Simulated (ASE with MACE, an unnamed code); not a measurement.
# H2O on hydroxylated HfO2(111): energy and structure

How much energy does this one step of H2O on hydroxylated HfO2(111) release or cost, and how far does that hang on the level of theory?

Calculated with the unnamed code: Kohn-Sham DFT, PBE+D3(BJ), PAW (set soft_2), plane waves; cutoff 420 eV, fermi-dirac smearing of 0.025 eV (for the slabs). Every cell is relaxed with this functional, then solved at fixed geometry with r2SCAN+D4, PBE+D3(BJ) on a denser mesh, PBE, RPBE+D3(BJ) and HSE06+D3(BJ). Cutoffs: 420 eV for PBE+D3(BJ), PBE, RPBE+D3(BJ) and HSE06+D3(BJ); 500 eV for r2SCAN+D4.

**The cells**

The cell holds 63 atoms: 18 Hf, 39 O and 6 H. Cell: a = 10.776 Å, b = 10.776 Å, c = 22.312 Å, α = 90.0°, β = 90.0°, γ = 120.0°. It derives from HfO2 (hydroxylated HfO2(111)). The starting structure: Fluorite-type HfO2(111), 3 x 3 cells, two O-Hf-O trilayers, three waters split on the upper face (lattice constants typed as starting values near PBE's), about 15 Å of vacuum, lower atoms held. Vacuum lies along c. 27 atoms are held.

- TaCl5 after losing HCl on hydroxylated HfO2(111): the H of one O-H group replaced by the Ta fragment of TaCl5 less one ligand, eased by MACE.
- TaCl5 fragment with one ligand changed to OH on hydroxylated HfO2(111): the bound fragment with one more ligand replaced by OH, eased by MACE.

Molecules sit alone in boxes of 12 to 13 Å, at Γ at every level, with a smearing of 0.01 eV.

The input of the single point on the relaxed bare surface:

```yaml
crystal:
  lattice:
    - [10.77631, 0.0, 0.0]
    - [-5.38815, 9.33256, 0.0]
    - [0.0, 0.0, 22.31226]
  atoms:
    - { symbol: Hf, position: [0.99101, 0.00266, 0.07846] }
    - { symbol: O, position: [0.00864, 0.01297, 0.17073] }
    - { symbol: Hf, position: [0.2364, 0.12802, 0.20296] }
    - { symbol: O, position: [0.23657, 0.1102, 0.10504] }
    [... 57 atom lines left out ...]
    - { symbol: H, position: [0.55071, 0.86426, 0.32835] }
    - { symbol: H, position: [0.76207, 0.9227, 0.29262] }
kpoints:
  mp_grid: { grid: [1, 1, 1] }
hamiltonian:
  xc: pbe
  dispersion: d3bj
scf:
  occupations: { method: fermi_dirac, width: 0.025 }
output:
  forces: true
  populations: true
  dos:
    method: { smearing: { sigma: 0.08 } }
    de: 0.1
    projected:
      site_lists:
        H: [H]
        Hf: [Hf]
        O: [O]
        slab: [... 63 sites ...]
  eigenvalues: true
  write_density: true
  write_potential: true
  volumetric_format: npy
```

| cell | formula | k-mesh | relaxation steps | gain on relaxing (eV) | free energy, PBE+D3(BJ) (eV) | Kohn-Sham gap (eV) | time of its runs on this page |
| --- | --- | --- | --- | --- | --- | --- | --- |
| hydroxylated HfO2(111) | Hf18H6O39 | 1×1×1 | 8 | 0.09 | -305305.346 | 4.23 | 62 s |
| TaCl5 after losing HCl on hydroxylated HfO2(111) | Hf18TaH5Cl4O39 | 1×1×1 | 15 | 0.13 | -319547.941 | 3.56 | 94 s |
| TaCl5 fragment with one ligand changed to OH on hydroxylated HfO2(111) | Hf18TaH6Cl3O40 | 1×1×1 | 32 | 0.38 | -319051.046 | 3.33 | 1.8 min |
| H2O | H2O | 1×1×1 | 4 | 0.15 | -599.231 | 6.23 | 24 s |
| HCl | HCl | 1×1×1 | 4 | 0.03 | -1096.239 | 6.80 | 22 s |

The gap is that between the highest filled and lowest empty Kohn-Sham level; a dash marks none computed or no clear gap.

**Reaction energies**

Products less reactants, from the free energies above and their like at the other levels, in eV; negative values release energy:

| change | PBE+D3(BJ) | r2SCAN+D4 | PBE+D3(BJ), denser mesh | PBE | RPBE+D3(BJ) | HSE06+D3(BJ) |
| --- | --- | --- | --- | --- | --- | --- |
| co-reactant step: bound fragment + H2O → OH + HCl | -0.11 | -0.21 | -0.11 | -0.10 | -0.02 | -0.13 |

Worked for the first row at PBE+D3(BJ): (-319051.046) + (-1096.239) − (-319547.941) − (-599.231) = -0.113 eV (from unrounded energies).

**What the relaxations did**

Bonds are pairs closer than 1.18 times the sum of covalent radii, pairs of two metal atoms left out; a bond counts as made or broken only if it crosses from under that bound to over 1.3 times, or back. All concern the added atoms.

| cell | bonds to the surface at the end | nearest contact (Å) | made in DFT | broken in DFT | largest move (Å) |
| --- | --- | --- | --- | --- | --- |
| TaCl5 after losing HCl on hydroxylated HfO2(111) | 1 O–Ta | Ta–O 1.86 | none | none | 0.73 |
| TaCl5 fragment with one ligand changed to OH on hydroxylated HfO2(111) | 1 O–Ta and 1 Cl–Hf | Ta–O 1.80 | 1 Cl–Hf | none | 2.89 |

**Findings**

The change releases 0.11 eV at PBE+D3(BJ). At the same geometries the levels give -0.21 (r2SCAN+D4) to -0.02 eV (RPBE+D3(BJ)), the denser mesh leaves it within 0.01 eV and the D3 term supplies -0.01 eV of it.

Limits: These are static energies with no barriers, zero-point energy or heat. All slabs, the starting one too, were first eased by a machine-learned potential, and one starting arrangement a cell was relaxed; others may lie lower. Only one face is changed, and the cells carry no dipole correction. Levels with D3 or D4 differ in the size of their dispersion terms as well as in the functional. Spin–orbit coupling is left out, which matters for the levels of the heavy elements. In some runs the program notes that the exchange-correlation potential is rough where the density is thin.

Wall times in the study that this comes from, which may hold more runs than are used here, on shared hosts:

| program | run | level | formula | atoms | k-mesh | cutoff | hardware | runs | wall time |
| --- | --- | --- | --- | --- | --- | --- | --- | --- | --- |
| unnamed code | SCF | PBE+D3(BJ) | various | 2 to 68 | 1×1×1 to 2×2×1 | 420 eV | 1 × NVIDIA H100 80GB HBM3 with 6 threads of AMD EPYC 7R13 (Zen 3) | 6 | 1.9 to 6.2 s each |
| unnamed code | relaxation of atoms | PBE+D3(BJ) | various | 2 to 68 | 1×1×1 | 420 eV | 1 × NVIDIA H100 80GB HBM3 with 6 threads of AMD EPYC 7R13 (Zen 3) | 5 | 3 to 65 s each |
| unnamed code | SCF and DOS | PBE+D3(BJ) | various | 2 to 68 | 1×1×1 | 420 eV | 1 × NVIDIA H100 80GB HBM3 with 6 threads of AMD EPYC 7R13 (Zen 3) | 5 | 2.9 to 6.6 s each |
| unnamed code | SCF | r2SCAN+D4 | various | 2 to 68 | 1×1×1 | 500 eV | 1 × NVIDIA H100 80GB HBM3 with 6 threads of AMD EPYC 7R13 (Zen 3) | 5 | 3.1 to 5.2 s each |
| unnamed code | SCF | PBE | various | 2 to 68 | 1×1×1 | 420 eV | 1 × NVIDIA H100 80GB HBM3 with 6 threads of AMD EPYC 7R13 (Zen 3) | 5 | 2.3 to 3.5 s each |
| unnamed code | SCF | RPBE+D3(BJ) | various | 2 to 68 | 1×1×1 | 420 eV | 1 × NVIDIA H100 80GB HBM3 with 6 threads of AMD EPYC 7R13 (Zen 3) | 5 | 3 to 5.1 s each |
| unnamed code | SCF | HSE06+D3(BJ) | various | 2 to 68 | 1×1×1 | 420 eV | 1 × NVIDIA H100 80GB HBM3 with 6 threads of AMD EPYC 7R13 (Zen 3) | 5 | 3.5 to 24 s each |

[Logs are printed without paths, hosts, clocks, repeated set-up lines and the standing remarks that a program may print on its own settings, such as how far it seeks lower states.]

[Hosts, paths, dates, database ids (printed as entryN), source tags and the programs' standing remarks are cut or masked in the printed files.]
